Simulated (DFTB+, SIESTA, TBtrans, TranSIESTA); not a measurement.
## methylbenzenedithiolate between two Ag chains: electron transport

A study of how the conductance of methylbenzenedithiolate between two Ag chains changes with the level of theory. The current runs along the third cell vector; the first and last atoms are layers of the leads.

Program: SIESTA 5.4.2, TranSIESTA 5.4.2, TBtrans 5.4.2, DFTB+ 25.1 and DFTB+ 25.1, with a numpy script. Level of theory: PBE, numerical atomic orbitals (DZP), PseudoDojo norm-conserving files converted to PSML; other levels are named step by step, in the first sound run; inputs show where later runs differ. Results are calculated unless marked as measured.

This is a report of a sequence of runs, with most program output left out.

**1. The structure**

The cell holds 25 atoms: 10 Ag, 2 S, 7 C and 6 H. Cell: a = 16.162 Å, b = 10.975 Å, c = 33.320 Å, α = 90.0°, β = 90.0°, γ = 90.0°. Regions: left electrode layer, 3 atoms (3 Ag); scattering region, 19 atoms (4 Ag, 2 S, 7 C and 6 H); right electrode layer, 3 atoms (3 Ag). Vacuum lies along a and b. The structure's axis is c.

Structure file:

```xyz
25
Lattice="16.1620 0.0000 0.0000 0.0000 10.9750 0.0000 0.0000 0.0000 33.3195" Properties=species:S:1:pos:R:3
Ag    8.0810    5.4875    1.3300
Ag    8.0810    5.4875    3.9900
Ag    8.0810    5.4875    6.6500
Ag    8.0810    5.4875    9.3100
Ag    8.0810    5.4875   11.9700
S     9.6046    4.3320   13.4857
C     9.5590    4.2729   15.2629
H     7.4013    4.2246   15.4014
H    11.7020    4.2741   15.4542
C     8.3434    4.2271   15.9436
C    10.7536    4.2501   15.9886
C     8.3238    4.1727   17.3396
C    10.7505    4.1953   17.3952
H    12.9120    4.2082   17.4274
H     7.3627    4.1294   17.8474
C     9.5182    4.1621   18.0730
C    12.0672    4.1716   18.1238
H    12.1658    3.2500   18.7063
H    12.1544    5.0391   18.7857
S     9.4077    4.0874   19.8550
Ag    8.0810    5.4875   21.3495
Ag    8.0810    5.4875   24.0095
Ag    8.0810    5.4875   26.6695
Ag    8.0810    5.4875   29.3295
Ag    8.0810    5.4875   31.9895
```

**2. One principal layer of the lead**

First the electrode alone: a periodic run of one principal layer, saved for the self-energies. Its Fermi level is the reference for all that follows.

The input, ELEC.fdf:

```
SystemLabel ELEC
NumberOfAtoms 3
NumberOfSpecies 4
%block ChemicalSpeciesLabel
  1 47 Ag
  2 16 S
  3 6 C
  4 1 H
%endblock ChemicalSpeciesLabel
LatticeConstant 1.0 Ang
%block LatticeVectors
  16.162034 0.000000 0.000000
  0.000000 10.974971 0.000000
  0.000000 0.000000 7.980000
%endblock LatticeVectors
AtomicCoordinatesFormat Ang
%block AtomicCoordinatesAndAtomicSpecies
  8.081017 5.487485 1.330000 1
  8.081017 5.487485 3.990000 1
  8.081017 5.487485 6.650000 1
%endblock AtomicCoordinatesAndAtomicSpecies
XC.Functional GGA
XC.Authors PBE
PAO.BasisSize DZP
PAO.EnergyShift 0.01 Ry
PAO.SplitNorm 0.15
Mesh.Cutoff 300 Ry
ElectronicTemperature 300 K
Spin non-polarized
MaxSCFIterations 200
SCF.MustConverge true
SCF.DM.Tolerance 0.0001
SCF.H.Tolerance 0.001 eV
SCF.Mixer.Method Pulay
SCF.Mixer.Weight 0.1
SCF.Mixer.History 10
WriteMullikenPop 1
%block kgrid.MonkhorstPack
  1 0 0 0.0
  0 1 0 0.0
  0 0 38 0.0
%endblock kgrid.MonkhorstPack
Diag.ParallelOverK true
TS.HS.Save true
```

Command:

```
OMP_NUM_THREADS=1 siesta ELEC.fdf > dzp.lead.out
```

Run time: 22 s. Hardware: 1 MPI rank of Intel Xeon 6975P-C (Granite Rapids), shared host; peak memory 0.4 GiB.

This step gave:

| Property | Result |
| --- | --- |
| free energy | -12644.3601 eV |
| Fermi energy | -4.208 eV |
| orbitals | 57 |
| largest coupling past the next principal layer | 0 eV |

SIESTA lists orbital radii in bohr. The longest on the lead's atoms, 6.90 bohr, is 3.65 Å, so two such orbitals overlap up to 7.30 Å; the nearest atoms of layers two apart are 10.64 Å apart. The projectors of the pseudopotentials let the Hamiltonian reach a little farther than the overlap.

A principal layer may touch only the next one. The stored Hamiltonian has no element past the next layer.

**3. Self-consistent junction, 0 V, case PBE, DZP**

This step: PBE, numerical atomic orbitals (DZP), PseudoDojo norm-conserving files converted to PSML; open system by non-equilibrium Green functions (TranSIESTA 5.4.2).

The scattering region is made self-consistent with the leads attached; the density comes from a contour in the complex plane, and the charge is free to flow in or out.

The input, DEV.fdf:

```
SystemLabel DEV
NumberOfAtoms 25
NumberOfSpecies 4
%block ChemicalSpeciesLabel
  1 47 Ag
  2 16 S
  3 6 C
  4 1 H
%endblock ChemicalSpeciesLabel
LatticeConstant 1.0 Ang
%block LatticeVectors
  16.162034 0.000000 0.000000
  0.000000 10.974971 0.000000
  0.000000 0.000000 33.319513
%endblock LatticeVectors
AtomicCoordinatesFormat Ang
%block AtomicCoordinatesAndAtomicSpecies
  8.081017 5.487485 1.330000 1
  8.081017 5.487485 3.990000 1
  8.081017 5.487485 6.650000 1
  8.081017 5.487485 9.310000 1
  8.081017 5.487485 11.970000 1
  9.604581 4.332040 13.485685 2
  9.558981 4.272851 15.262920 3
  7.401278 4.224570 15.401416 4
  11.702043 4.274106 15.454209 4
  8.343447 4.227100 15.943560 3
  10.753571 4.250136 15.988625 3
  8.323822 4.172699 17.339585 3
  10.750499 4.195334 17.395162 3
  12.912034 4.208203 17.427419 4
  7.362720 4.129440 17.847449 4
  9.518196 4.162053 18.072983 3
  12.067185 4.171571 18.123752 3
  12.165755 3.250000 18.706304 4
  12.154356 5.039124 18.785678 4
  9.407664 4.087448 19.855022 2
  8.081017 5.487485 21.349513 1
  8.081017 5.487485 24.009513 1
  8.081017 5.487485 26.669513 1
  8.081017 5.487485 29.329513 1
  8.081017 5.487485 31.989513 1
%endblock AtomicCoordinatesAndAtomicSpecies
XC.Functional GGA
XC.Authors PBE
PAO.BasisSize DZP
PAO.EnergyShift 0.01 Ry
PAO.SplitNorm 0.15
Mesh.Cutoff 300 Ry
ElectronicTemperature 300 K
Spin non-polarized
MaxSCFIterations 200
SCF.MustConverge true
SCF.DM.Tolerance 0.002
SCF.H.Tolerance 0.03 eV
TS.SCF.DM.Tolerance 0.0001
TS.SCF.H.Tolerance 2.205e-04 Ry
SCF.Mixer.Method Pulay
SCF.Mixer.Weight 0.1
SCF.Mixer.History 10
WriteMullikenPop 1
%block kgrid.MonkhorstPack
  1 0 0 0.0
  0 1 0 0.0
  0 0 5 0.0
%endblock kgrid.MonkhorstPack
%block TS.Elecs
  Left
  Right
%endblock TS.Elecs
%block TS.Elec.Left
  HS ELEC.TSHS
  chemical-potential Left
  semi-inf-direction -A3
  electrode-position 1
  bulk true
  Eta 0.0001 eV
  Out-of-core true
  tbt.Out-of-core false
%endblock TS.Elec.Left
%block TS.Elec.Right
  HS ELEC.TSHS
  chemical-potential Right
  semi-inf-direction +A3
  electrode-position end -1
  bulk true
  Eta 0.0001 eV
  Out-of-core true
  tbt.Out-of-core false
%endblock TS.Elec.Right
%block TS.ChemPots
  Left
  Right
%endblock TS.ChemPots
%block TS.ChemPot.Left
  mu V/2
  contour.eq
    begin
      C-Left
      T-Left
    end
%endblock TS.ChemPot.Left
%block TS.Contour.C-Left
  part circle
  from -110.0 eV + V/2 to -10 kT + V/2
  points 40
  method g-legendre
%endblock TS.Contour.C-Left
%block TS.Contour.T-Left
  part tail
  from prev to inf
  points 10
  method g-fermi
%endblock TS.Contour.T-Left
%block TS.ChemPot.Right
  mu -V/2
  contour.eq
    begin
      C-Right
      T-Right
    end
%endblock TS.ChemPot.Right
%block TS.Contour.C-Right
  part circle
  from -110.0 eV - V/2 to -10 kT - V/2
  points 40
  method g-legendre
%endblock TS.Contour.C-Right
%block TS.Contour.T-Right
  part tail
  from prev to inf
  points 10
  method g-fermi
%endblock TS.Contour.T-Right
TS.Elecs.Neglect.Principal true
TS.Contours.Eq.Pole 2.5 eV
%block TS.Contours.nEq
  neq
%endblock TS.Contours.nEq
%block TS.Contour.nEq.neq
  part line
  from -|V|/2 - 5 kT to |V|/2 + 5 kT
  delta 0.02 eV
  method mid-rule
%endblock TS.Contour.nEq.neq
Diag.ParallelOverK true
SaveElectrostaticPotential true
DM.UseSaveDM true
SolutionMethod transiesta
TS.Voltage 0 eV
TS.SCF.dQ.Converge false
TS.Contours.nEq.Eta 0.005 eV
```

Command:

```
OMP_NUM_THREADS=1 siesta DEV.fdf > dzp.scf0.out
```

Run time: 2.9 min. Hardware: 1 MPI rank; peak memory 1.1 GiB.

Numbers from this step:

```
orbitals                         : 337
excess charge of the open region : 0.00872 e
```

The open region is not held to a fixed charge; it ends 0.0087 electron over neutrality, which is small. The largest force on an atom between the electrode layers and over 3 Å from them is 2.6 eV/Å, so this geometry lies well off its minimum at this level.

**4. Transmission at zero bias, case PBE, DZP**

This step: PBE, numerical atomic orbitals (DZP), PseudoDojo norm-conserving files converted to PSML; open system by non-equilibrium Green functions (TBtrans 5.4.2).

With the Hamiltonian fixed, the transmission follows on an energy grid along the real axis; no further self-consistency is needed.

The input, TBT.fdf:

```
TS.Voltage 0 eV
%block TBT.k
  1 0 0 0.0
  0 1 0 0.0
  0 0 1 0.0
%endblock TBT.k
%block TBT.Contour.line
  from -2.0125 eV to 2.0125 eV
  delta 0.025 eV
  method mid-rule
%endblock TBT.Contour.line
TBT.T.Bulk true
TBT.DOS.Gf true
TBT.T.Eig 3
TBT.Elecs.Eta 0.0001 eV
TBT.DOS.A true
TBT.Current.Orb true
%include DEV.fdf
```

Command:

```
OMP_NUM_THREADS=1 tbtrans TBT.fdf > dzp.tbt0.out
```

Run time: 5.8 s. Hardware: 1 MPI rank; peak memory 0.25 GiB.

Numbers from this step:

```yaml
transmission_at_the_fermi_level: 0.6966
open_channels_of_the_lead: 0.9997
conductance: 0.6033 G₀
thermopower: 27.78 μV/K
```

One spin; set to 0 where a lead has no channel. Table of transmission by energy, zero at the Fermi level:

```tsv
energy (eV)	transmission
-2.000	0.0274
-1.800	0.0229
-1.650	0.227
-1.600	5.7e-4
-1.400	0
-1.200	0
-1.050	0.989
-1.000	0.559
-0.800	0.126
-0.625	0.624
-0.600	0.435
-0.400	0.0238
-0.200	0.114
-0.025	0.811
0.000	0.697
0.200	0.0853
0.400	0.0274
0.600	0.0133
0.800	0.00794
1.000	0.00545
1.200	0.00415
1.400	0.00343
1.600	0.00305
1.800	0.00288
2.000	0.00289
```

Mulliken DOS an atom, one spin over height of the atomic layer and energy from the Fermi level.

log10 of the mean of each cell in states/eV. Values, 12 rows by 11 columns:
```
-1.1 -0.9 -1.6 -2.7 -2.7 -2.7 -2.7 -3.6 -1.6 -0.9 -1.1
-1.2 -0.9 -1.5 -2.7 -2.7 -2.7 -2.7 -3.6 -1.5 -0.9 -1.2
-1.3 -0.8 -1.4 -2.6 -2.6 -2.6 -2.7 -3.5 -1.4 -0.8 -1.3
-1.2 -0.8 -1.3 -2.5 -2.5 -2.5 -2.6 -3.5 -1.3 -0.8 -1.2
-1.0 -0.7 -1.1 -2.3 -2.2 -2.3 -2.3 -3.3 -1.1 -0.7 -0.9
-0.7 -0.7 -0.4 -1.5 -1.4 -1.5 -1.5 -2.6 -0.5 -0.7 -0.6
-0.5 -0.6 -0.2 -1.4 -1.2 -1.4 -1.3 -2.4 -0.2 -0.6 -0.6
-0.3 -0.7 -0.1 -2.0 -1.4 -1.6 -1.7 -2.1  0.1 -0.4 -0.3
-0.5 -0.5 -0.1 -1.9 -1.6 -1.7 -1.9 -2.5 -0.4 -0.6 -0.4
-0.3  0.2  0.3 -1.4 -0.9 -1.0 -1.4 -2.0  0.2  0.0 -0.4
-0.2 -0.9 -1.9 -2.7 -1.9 -2.1 -2.6 -2.9 -2.0 -0.9 -0.2
 0.4 -0.3 -1.1 -2.1 -1.8 -2.0 -2.1 -3.1 -1.1 -0.3  0.4
```
Columns: height of the atomic layer (Å) from 9.31 to 24.0 (not evenly spaced); rows upwards: energy from the Fermi level (eV) from -2 to 2.

One spin. The open channels of the lead by energy, zero at the Fermi level:

energy (eV), open channels of the lead and a bar:
```
   -2.000       3.00 ##############################
   -1.800       3.00 ##############################
   -1.600       1.00 ##########
   -1.400       0.00 
   -1.200       0.00 
   -1.000       1.00 ##########
   -0.800       1.00 ##########
   -0.600       1.00 ##########
   -0.400       1.00 ##########
   -0.200       1.00 ##########
    0.000       1.00 ##########
    0.200       1.00 ##########
    0.400       1.00 ##########
    0.600       1.00 ##########
    0.800       1.00 ##########
    1.000       1.00 ##########
    1.200       1.00 ##########
    1.400       1.00 ##########
    1.600       1.00 ##########
    1.800       1.00 ##########
    2.000       1.00 ##########
```

The eigenchannel transmission by energy, zero at the Fermi level:

```tsv
energy (eV)	channel 1	channel 2	channel 3
-2.000	0.0223	0.00510	5.9e-5
-1.900	0.0220	0.00450	7.3e-5
-1.800	0.0191	0.00366	7.1e-5
-1.700	0.0115	0.00244	4.0e-5
-1.600	5.7e-4	1.2e-8	9.4e-11
-1.500	1.1e-4	3.8e-10	2.2e-12
-1.400	1.1e-10	9.1e-12	4.3e-13
-1.300	3.7e-10	1.3e-12	1.0e-13
-1.200	2.6e-8	6.2e-13	2.5e-14
-1.100	0.0594	2.8e-13	1.1e-14
-1.000	0.559	1.6e-13	3.9e-15
-0.900	0.196	1.4e-13	1.4e-15
-0.800	0.126	1.6e-13	5.6e-16
-0.700	0.169	2.5e-13	2.4e-16
-0.600	0.435	3.8e-13	1.8e-16
-0.500	0.0321	3.0e-13	5.2e-17
-0.400	0.0238	1.1e-13	3.8e-17
-0.300	0.0432	3.0e-14	2.5e-17
-0.200	0.114	9.2e-15	5.7e-17
-0.100	0.430	3.4e-15	1.8e-16
0.000	0.697	1.5e-15	1.4e-16
0.100	0.212	7.4e-16	7.1e-17
0.200	0.0853	4.1e-16	2.7e-17
0.300	0.0448	2.5e-16	2.8e-17
0.400	0.0274	1.6e-16	2.1e-17
0.500	0.0184	1.1e-16	1.8e-17
0.600	0.0133	8.5e-17	1.7e-17
0.700	0.0101	6.7e-17	1.2e-17
0.800	0.00794	5.6e-17	8.9e-18
0.900	0.00648	4.8e-17	1.6e-17
1.000	0.00545	4.2e-17	1.5e-17
1.100	0.00470	3.9e-17	1.8e-17
1.200	0.00415	3.7e-17	1.7e-17
1.300	0.00374	3.8e-17	1.5e-17
1.400	0.00343	3.8e-17	1.6e-17
1.500	0.00321	4.1e-17	1.3e-17
1.600	0.00305	4.8e-17	1.5e-17
1.700	0.00294	5.2e-17	1.5e-17
1.800	0.00288	6.3e-17	1.7e-17
1.900	0.00286	8.0e-17	1.6e-17
2.000	0.00289	1.0e-16	1.7e-17
```

The conductance is 0.603 G0. That is a thermal mean; T at the Fermi level itself gives 0.697 G0. At the Fermi level one eigenchannel carries it, with T = 0.70. By hand: With G0 = 2e²/h = 77.48 µS, G = 0.603 × 77.48 µS = 46.7 µS, a resistance of 21.4 kΩ. The shot noise follows from the channels: F = ΣT(1 − T)/ΣT = 0.211 / 0.697 = 0.30.

**5. Self-consistent junction, 0 V, case basis SZP**

This step: PBE, numerical atomic orbitals (SZP), PseudoDojo norm-conserving files converted to PSML; open system by non-equilibrium Green functions (TranSIESTA 5.4.2).

Changed here: basis SZP. A smaller basis is cheaper as a rule and a larger one more complete; the conductance shows what that is worth. The electrode was run again at this level first.

DEV.fdf, as its differences from that of step 3:

```diff
@@ -45,3 +45,3 @@
 XC.Authors PBE
-PAO.BasisSize DZP
+PAO.BasisSize SZP
 PAO.EnergyShift 0.01 Ry
```

Command:

```
OMP_NUM_THREADS=1 siesta DEV.fdf > szp.scf0.out
```

The job ended after 2.5 min (1 MPI rank; peak memory 1.1 GiB).

Numbers from this step:

| Property | Result |
| --- | --- |
| orbitals | 235 |
| excess charge of the open region | 4.40e-4 e |

The open region is not held to a fixed charge; it ends 4.4e-4 electron over neutrality, which is small. The largest force on an atom between the electrode layers and over 3 Å from them is 2.9 eV/Å, so this geometry lies well off its minimum at this level.

**6. T(E) at 0 V, case basis SZP**

This step: PBE, numerical atomic orbitals (SZP), PseudoDojo norm-conserving files converted to PSML; open system by non-equilibrium Green functions (TBtrans 5.4.2).

TBT.fdf is that of step 4.

Command:

```
OMP_NUM_THREADS=1 tbtrans TBT.fdf > szp.tbt0.out
```

It took 2.8 s on 1 MPI rank; peak memory 0.26 GiB.

One spin; set to 0 where a lead has no channel. The transmission by energy, zero at the Fermi level:

energy (eV), transmission and a bar:
```
   -2.000      0.017 #
   -1.800      0.019 #
   -1.600      0.015 #
   -1.400      0.044 ##
   -1.200      0.046 ##
   -1.000      0.000 
   -0.925      0.478 ##################
   -0.800      0.074 ###
   -0.600      0.382 ##############
   -0.575      0.619 #######################
   -0.400      0.027 #
   -0.200      0.140 #####
   -0.075      0.792 ##############################
    0.000      0.461 #################
    0.200      0.067 ###
    0.400      0.025 #
    0.600      0.013 
    0.800      0.008 
    1.000      0.006 
    1.200      0.005 
    1.400      0.004 
    1.600      0.004 
    1.800      0.004 
    2.000      0.004
```

The conductance is 0.472 G0, 22 % under that of the case PBE, DZP. At the Fermi level one eigenchannel carries it, with T = 0.46.

**7. The junction as a periodic cell**

This step: GFN1-xTB Hamiltonian of the periodic cell between leads' self-energies (DFTB+ 25.1).

Changed here: GFN1-xTB. A cheaper Hamiltonian on the same geometry shows what the approximation costs. The periodic cell gives self-consistent charges, from which the Hamiltonian is then written out; one principal layer of the lead was run in the same way.

The input, dftb_in.hsd:

```
Geometry = GenFormat {
  <<< "geo.gen"
}
Hamiltonian = xTB {
  Method = "GFN1-xTB"
  SccTolerance = 1e-06
  MaxSccIterations = 300
  Mixer = Broyden {
    MixingParameter = 0.1
  }
  Filling = Fermi {
    Temperature [K] = 300
  }
  KPointsAndWeights = SupercellFolding {
    1 0 0
    0 1 0
    0 0 2
    0.0 0.0 0.0
  }
}
Options {
  WriteChargesAsText = Yes
}
Analysis {
  MullikenAnalysis = Yes
  PrintForces = Yes
}
ParserOptions {
  ParserVersion = 14
}
```

The input, geo.gen:

```
25 S
  Ag S C H
   1 1     8.081017     5.487485     1.330000
   2 1     8.081017     5.487485     3.990000
   3 1     8.081017     5.487485     6.650000
   4 1     8.081017     5.487485     9.310000
   5 1     8.081017     5.487485    11.970000
   6 2     9.604581     4.332040    13.485685
   7 3     9.558981     4.272851    15.262920
   8 4     7.401278     4.224570    15.401416
   9 4    11.702043     4.274106    15.454209
  10 3     8.343447     4.227100    15.943560
  11 3    10.753571     4.250136    15.988625
  12 3     8.323822     4.172699    17.339585
  13 3    10.750499     4.195334    17.395162
  14 4    12.912034     4.208203    17.427419
  15 4     7.362720     4.129440    17.847449
  16 3     9.518196     4.162053    18.072983
  17 3    12.067185     4.171571    18.123752
  18 4    12.165755     3.250000    18.706304
  19 4    12.154356     5.039124    18.785678
  20 2     9.407664     4.087448    19.855022
  21 1     8.081017     5.487485    21.349513
  22 1     8.081017     5.487485    24.009513
  23 1     8.081017     5.487485    26.669513
  24 1     8.081017     5.487485    29.329513
  25 1     8.081017     5.487485    31.989513
  0.0 0.0 0.0
  16.162034 0.000000 0.000000
  0.000000 10.974971 0.000000
  0.000000 0.000000 33.319513
```

Command:

```
OMP_NUM_THREADS=1 dftb+ > dftb.out
```

This step gave:

```yaml
fermi_energy: -8.942 eV
```

[end of part 1 of 2]

[Logs are printed without paths, hosts, clocks, repeated set-up lines and the standing remarks that a program may print on its own settings, such as how far it seeks lower states.]

[Hosts, paths, dates, database ids (printed as entryN), source tags and the programs' standing remarks are cut or masked in the printed files.]
